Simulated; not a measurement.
# What ZnBr2 (model cell, started as rutile) distorts into, part 2 of 3

Aim: this structure of ZnBr2 (model cell, started as rutile) is to be tested for unstable modes, and one is followed downhill.

DFT PBEsol, scalar-relativistic, plane waves, PAW.

So far. Step 2 (Phonons on a q mesh): Symmetry leaves 2 wavevectors to solve. The lowest mode among them, the acoustic zeros apart, lies at q = (0, 0, -0.5) and is imaginary, 51.0i cm⁻¹, so the energy falls along it. Step 3 (The mode frozen in, largest atomic shift 0 Å): At this level the gap is 1.79 eV on the k-mesh of the self-consistent run, which can miss the band edges.

The structure was built from a prototype and need not be the compound's stable phase.

**4. The mode frozen in, largest atomic shift 0.14 Å**

The atoms are moved along the unstable eigenvector, the largest shift by 0.14 Å, with the cell fixed.

File input.yaml:

```yaml
crystal:
  lattice:
    - [6.3778174714, 0.0, 0.0]
    - [0.0, 6.3778174714, 0.0]
    - [0.0, 0.0, 3.7095408363]
  atoms:
    - { symbol: Zn, position: [-0.0022959195, 0.0022959195, 0.0] }
    - { symbol: Zn, position: [0.4844782404, 0.5155217596, 0.5] }
    - { symbol: Br, position: [0.3147032868, 0.3060042801, 0.0] }
    - { symbol: Br, position: [0.6939957199, 0.6852967132, 0.0] }
    - { symbol: Br, position: [0.8132937767, 0.1867062233, 0.5] }
    - { symbol: Br, position: [0.1925862097, 0.8074137903, 0.5] }
kpoints:
  mp_grid: { grid: [4, 4, 6] }
hamiltonian:
  xc: pbesol
scf:
  occupations: { method: gaussian, width: 0.02 }
output:
  forces: true
  stress: true
  eigenvalues: true
```

The run is started by

```
dft run input.yaml --threads 8 --pin off --max-ram 14336MiB --backend cpu --events-out ev --progress --plain --runs-dir out
```

Numbers of over 12 decimals in the logs are rounded to 6 here.

The log of the run:

```text
[...]
Crystal: 6 atoms, lattice volume = 150.891 Å³
Basis set: ecut = 420 eV, 2969 PW (Γ), exchange–correlation on 90×90×50 points (8 copies of the dense FFT grid, shifted against one another)
Bands: 32, of which v1, the nominal top of the filled ones, is band 26 counted from 1 (25 counted from 0)
Symmetry: 4 space group operations
[...]
k-points: 28 of 96 (time reversal used)
[...]
k-point 0: bands = [... 22 lower, 3.4279, 3.4703, 3.5018, 3.8194, 5.6134, 8.3750, 9.3216, 9.3253, ... 1 higher]
  k-point 1: bands = [... 22 lower, 2.5340, 3.4972, 3.5107, 3.6774, 6.4795, 9.1039, 9.8211, 10.2901, ... 1 higher]
  k-point 2: bands = [... 22 lower, 1.8935, 3.1961, 3.2427, 3.2659, 6.8298, 8.5262, 10.5335, 10.9450, ... 1 higher]
  k-point 27: bands = [... 22 lower, 2.9317, 2.9634, 3.0153, 3.0219, 6.6675, 6.7172, 10.1339, 10.1944, ... 1 higher]
[key lines of the parts left out:]
SCF converged after 7 iterations
Free energy (F): -17512.165436 eV
Fermi energy:    4.716384 eV
P = ⅓ Tr σ = 0.0589 GPa (0.589 kbar)
```

It took 1.7 s on 8 threads of Intel Xeon 6975P-C (Granite Rapids), shared host; peak memory 0.59 GiB; 10 s of CPU time.

Numbers from this step:

- pressure: 0.05888 GPa
- gap on the k-mesh: 1.794 eV
- energy from the undistorted cell: -0.756 meV/atom

The energy, extrapolated to zero smearing, is -0.76 meV/atom against the undistorted cell.

The run ends at a pressure of 0.06 GPa, with forces up to 0.036 eV/Å.

**5. Energy along the mode, all amplitudes (two of the runs are shown above)**

An imaginary frequency means negative curvature, so the energy should fall and then rise again as anharmonic terms take over.

This step gave:

```
depth at the lowest point sampled  : 0.756 meV/atom
largest atomic shift at that point : 0.14 Å
```

Table of energy from the parent by largest atomic shift:

```
largest atomic shift (Å)  energy from the parent (meV/atom)
                   0.000                                  0
                   0.040                             -0.086
                   0.080                             -0.319
                   0.140                             -0.756
                   0.220                             -0.659
                   0.320                               3.50
                   0.450                               25.8
```

Displacement at unit largest shift by atom:

```
atom   x (Å)   y (Å)  z (Å)   size
 Zn1  -0.105   0.105  0.000  0.148
 Zn2  -0.707   0.707  0.000  1.000
 Br3   0.198  -0.198  0.000  0.280
 Br4   0.198  -0.198  0.000  0.280
 Br5   0.134  -0.134  0.000  0.190
 Br6   0.134  -0.134  0.000  0.190
```

The lowest of the steps tried is at 0.14 Å, 0.756 meV/atom below the parent; the bottom of the well need not coincide with a step.

**6. Relaxing from the distorted cell**

Starting from the lowest point found, all atoms and the cell are let go, so that strain and other modes of the same symmetry can join in.

Changes to input.yaml since step 4:

```diff
@@ -17,3 +17,3 @@
 scf:
-  occupations: { method: gaussian, width: 0.02 }
+  occupations: { method: fixed }
 output:
@@ -22 +22,6 @@
   eigenvalues: true
+relax:
+  adjacent_minimum: "off"
+  f_tol: 0.002
+  max_steps: 120
+  cell: { stress_tol: 0.03 }
```

The log of the run:

```text
[...]
Crystal: 6 atoms, lattice volume = 150.891 Å³
Basis set: ecut = 420 eV, 2969 PW (Γ), exchange–correlation on 90×90×50 points (8 copies of the dense FFT grid, shifted against one another)
Bands: 32, of which v1, the nominal top of the filled ones, is band 26 counted from 1 (25 counted from 0)
Symmetry: 4 space group operations
[...]
k-points: 28 of 96 (time reversal used)
[...]
SCF iter   1: F=—  HF=-17512.169481 eV  |F-HF|=—  |Δ(HF+E_count)|=         —  Δρ=3.36e-3  dr2=1.62e-2  ethr=1.77e-3  ⟨swp⟩=6.0  Hψ=3993  notcnv=0  defer=113
[...]
SCF iter   7: F=-17512.165436 eV  HF=-17512.165436 eV  |F-HF|=1.45e-8  |Δ(HF+E_count)|=   2.22e-7  Δρ=4.40e-6  dr2=2.46e-8  ethr=1.92e-10  ⟨swp⟩=13.7  Hψ=5569  notcnv=0
SCF 1 converged in 7 iterations: F = -17512.165436 eV  dr2 = 2.46e-8
[...]
relax step   1: F+E_penalty+E_count = -17512.16543603 eV  Δ(F+E_penalty+E_count) = +0.000e0 eV  max|allowed force component| = 2.590e-2 eV/Å  Δτ_max = 0.0000 Å  P = +0.059 GPa  Ω = 150.891 Å³  (7 SCF iters, dr2 threshold 1.00e-7 eV, accepted)
Crystal: 6 atoms, lattice volume = 151.563 Å³
Basis set: ecut = 420 eV, 2977 PW (Γ), exchange–correlation on 90×90×50 points (8 copies of the dense FFT grid, shifted against one another)
[...]
iter 1 solved again at ethr=2.95e-6 eV; its pass at ethr=3.10e-3 eV (dr2=1.53e-3 eV) is discarded
[...]
SCF iter   6: F=-17512.167724 eV  HF=-17512.167724 eV  |F-HF|=4.78e-9  |Δ(HF+E_count)|=   8.95e-8  Δρ=3.47e-6  dr2=2.56e-8  ethr=5.14e-10  ⟨swp⟩=11.7  Hψ=5311  notcnv=0
SCF 2 converged in 6 iterations: F = -17512.167724 eV  dr2 = 2.56e-8
relax step   2: F+E_penalty+E_count = -17512.16772354 eV  Δ(F+E_penalty+E_count) = -2.288e-3 eV  max|allowed force component| = 3.680e-2 eV/Å  Δτ_max = 0.0140 Å  P = -0.011 GPa  Ω = 151.563 Å³  energy of the carried Pulay correction = -1.872e-4 eV  (6 SCF iters, dr2 threshold 2.67e-7 eV, accepted)
Crystal: 6 atoms, lattice volume = 152.326 Å³
Basis set: ecut = 420 eV, 2993 PW (Γ), exchange–correlation on 90×90×50 points (8 copies of the dense FFT grid, shifted against one another)
[...]
SCF iter   6: F=-17512.170414 eV  HF=-17512.170414 eV  |F-HF|=2.11e-8  |Δ(HF+E_count)|=   2.56e-7  Δρ=4.65e-6  dr2=5.05e-8  ethr=1.64e-10  ⟨swp⟩=13.1  Hψ=5638  notcnv=0
SCF 3 converged in 6 iterations: F = -17512.170414 eV  dr2 = 5.05e-8
relax step   3: F+E_penalty+E_count = -17512.17041438 eV  Δ(F+E_penalty+E_count) = -2.691e-3 eV  max|allowed force component| = 6.069e-2 eV/Å  Δτ_max = 0.0284 Å  P = -0.069 GPa  Ω = 152.326 Å³  energy of the carried Pulay correction = -3.988e-4 eV  (6 SCF iters, dr2 threshold 8.54e-8 eV, accepted)
[...]
relax step   4: F+E_penalty+E_count = -17512.17825010 eV  Δ(F+E_penalty+E_count) = -7.836e-3 eV  max|allowed force component| = 1.219e-1 eV/Å  Δτ_max = 0.1569 Å  P = +0.095 GPa  Ω = 155.932 Å³  energy of the carried Pulay correction = -1.385e-3 eV  (8 SCF iters, dr2 threshold 2.30e-7 eV, accepted)
[...]
relax step   5: F+E_penalty+E_count = -17512.16845216 eV  Δ(F+E_penalty+E_count) = +9.798e-3 eV  max|allowed force component| = 1.111e-1 eV/Å  Δτ_max = 0.1193 Å  P = -0.216 GPa  Ω = 157.465 Å³  energy of the carried Pulay correction = -1.798e-3 eV  (7 SCF iters, dr2 threshold 6.00e-7 eV, rejected (line search))
[...]
relax step   6: F+E_penalty+E_count = -17512.18597778 eV  Δ(F+E_penalty+E_count) = -7.728e-3 eV  max|allowed force component| = 3.129e-2 eV/Å  Δτ_max = 0.0328 Å  P = -0.040 GPa  Ω = 155.018 Å³  energy of the carried Pulay correction = -1.138e-3 eV  (12 SCF iters, accepted)
[...]
relax step   7: F+E_penalty+E_count = -17512.18627990 eV  Δ(F+E_penalty+E_count) = -3.021e-4 eV  max|allowed force component| = 4.831e-3 eV/Å  Δτ_max = 0.0057 Å  P = +0.030 GPa  Ω = 154.640 Å³  energy of the carried Pulay correction = -1.035e-3 eV  (6 SCF iters, dr2 threshold 6.12e-8 eV, accepted)
[...]
relax step   8: F+E_penalty+E_count = -17512.18626548 eV  Δ(F+E_penalty+E_count) = +1.442e-5 eV  max|allowed force component| = 2.157e-4 eV/Å  Δτ_max = 0.0012 Å  P = +0.000 GPa  Ω = 154.754 Å³  energy of the carried Pulay correction = -1.066e-3 eV  (6 SCF iters, dr2 threshold 2.70e-9 eV, accepted)
[...]
SCF iter   9: F=-17512.187250 eV  HF=-17512.187250 eV  |F-HF|=0.00e0  |Δ(HF+E_count)|=  6.91e-11  Δρ=1.64e-8  dr2=5.01e-13  ethr=1.00e-12  ⟨swp⟩=15.2  Hψ=6416  notcnv=0
SCF 9 converged in 9 iterations: F = -17512.187250 eV  dr2 = 5.01e-13
relax step   9: F+E_penalty+E_count = -17512.18724982 eV  Δ(F+E_penalty+E_count) = -9.843e-4 eV  max|allowed force component| = 8.085e-4 eV/Å  Δτ_max = 0.0000 Å  P = -0.001 GPa  Ω = 154.754 Å³  stress off target by 4.23e-3 GPa  SCF on the basis re-selected at this cell (its energy is not comparable with the rows above)  (9 SCF iters)
basis re-selected at this cell: Δ(F+E_penalty+E_count) = -9.843e-4 eV, ΔP = -0.001 GPa vs the last step (what re-selecting the basis moved, of the pressure what is left beyond the Pulay correction that the steps carried, after the strain that the cell walked since its last selection, with what the two solves' SCF thresholds leave and, on support functions, any second-order correction that the steps lacked; it is no m [...]
SCF converged after 9 iterations
Free energy (F): -17512.187250 eV
[...]
Internal energy: -17512.187250 eV  (E = F + TS)
E sigma→0 (E₀):  -17512.187250 eV
Fermi energy:    3.515012 eV
[...]
--- Forces (eV/Å), atoms counted from 1 ---
  atom   1  Zn     0.00010505    -0.00010505     0.00000000
  atom   2  Zn    -0.00080855     0.00080855     0.00000000
  atom   3  Br    -0.00005181     0.00004859     0.00000000
  atom   4  Br    -0.00004859     0.00005181     0.00000000
  atom   5  Br     0.00026873    -0.00026873     0.00000000
  atom   6  Br     0.00053516    -0.00053516     0.00000000
  max |Σ_I F_I| component: 1.21e-8 eV/Å
--- Stress (GPa, compression-positive) ---
       -0.001697       0.002531       0.000000
        0.002531      -0.001697       0.000000
        0.000000       0.000000      -0.000439
  P = ⅓ Tr σ = -0.0013 GPa (-0.013 kbar)
--- Band table (eV; the first three rows and the last of 28) ---
  k-point 0: bands = [... 22 lower, 3.1254, 3.2227, 3.2539, 3.5150, 5.4750, 8.1202, 9.0846, 9.2091, ... 2 higher]
  k-point 1: bands = [... 22 lower, 2.3064, 3.1586, 3.2066, 3.4201, 6.3345, 8.8258, 9.4386, 10.0610, ... 2 higher]
  k-point 2: bands = [... 22 lower, 1.7445, 2.9066, 2.9139, 3.0887, 6.6598, 8.2420, 9.8197, 10.7933, ... 2 higher]
  k-point 27: bands = [... 22 lower, 2.5970, 2.6333, 2.7294, 2.8275, 6.4150, 6.6094, 9.7667, 10.0065, ... 2 higher]
--- Relaxed structure (8 steps of the walk, 7 accepted, 1 SCFs on fresh bases) ---
  F+E_penalty+E_count = -17512.18724982 eV   max|allowed force component| = 8.085e-4 eV/Å   (the final SCF, on the basis selected at the relaxed cell)
  cell:  # Å, volume = 154.7537 Å³
    - [6.476303, -0.196023, 0.0]
    - [-0.196023, 6.476303, 0.0]
    - [0.0, 0.0, 3.693046]
  atoms:
    - { symbol: Zn, position: [-0.00332838, 0.00332838, 0.0] }
    - { symbol: Zn, position: [0.459363, 0.540637, 0.500000] }
    - { symbol: Br, position: [0.323293, 0.300846, 0.0] }
    - { symbol: Br, position: [0.699154, 0.676707, 0.0] }
    - { symbol: Br, position: [0.825775, 0.174225, 0.500000] }
    - { symbol: Br, position: [0.192506, 0.807494, 0.500000] }
```

The job ended after 18 s (8 threads; peak memory 0.67 GiB; 1.9 min of CPU time).

Step by step:

```
step  energy less that of the first step (eV)  largest force component (eV/Å)  pressure (GPa)  volume (Å³)
   1                                   0.0000                          0.0259            0.06       150.89
   2                                  -0.0023                          0.0368           -0.01       151.56
   3                                  -0.0050                          0.0607           -0.07       152.33
   4                                  -0.0128                          0.1219            0.10       155.93
   5                                  -0.0030                          0.1111           -0.22       157.47
   6                                  -0.0205                          0.0313           -0.04       155.02
   7                                  -0.0208                          0.0048            0.03       154.64
   8                                  -0.0208                          0.0002            0.00       154.75
  9*                                  -0.0218                          0.0008            0.00       154.75
```

Relaxation steps marked * repeat the geometry before them on a plane-wave basis chosen anew for their cell, so energy and pressure can jump there. Relaxation step 5 was tried and not accepted.

The run keeps the 4 symmetry operations that it works with, so distortions that break them were not tested.

```
conventional cell, symmetrised  before  after  change
                         a (Å)   3.710  3.693  -0.4 %
                         b (Å)   9.020  8.882  -1.5 %
                         c (Å)   9.020  9.436  +4.6 %
              volume (Å³/atom)   25.15  25.79  +2.6 %
```

The atoms that moved most (Å, as changes of fractional coordinates times the final cell):

```
atom      dx      dy     dz  length
 Zn2  -0.168   0.168  0.000   0.237
 Br5   0.083  -0.083  0.000   0.118
 Br4   0.035  -0.057  0.000   0.067
 Br3   0.057  -0.035  0.000   0.067
 Zn1  -0.007   0.007  0.000   0.010
```

This step gave:

| Quantity | Value |
| --- | --- |
| pressure | -0.001278 GPa |
| gap on the k-mesh | 1.960 eV |
| volume per atom | 25.79 Å³ |

The distorted start has space group Amm2; the relaxation ends in Amm2.

(Continued in part 3 of 3.)

[Logs are printed without paths, hosts, clocks, repeated set-up lines and the standing remarks that a program may print on its own settings, such as how far it seeks lower states.]

[Hosts, paths, dates, database ids (printed as entryN), source tags and the programs' standing remarks are cut or masked in the printed files.]
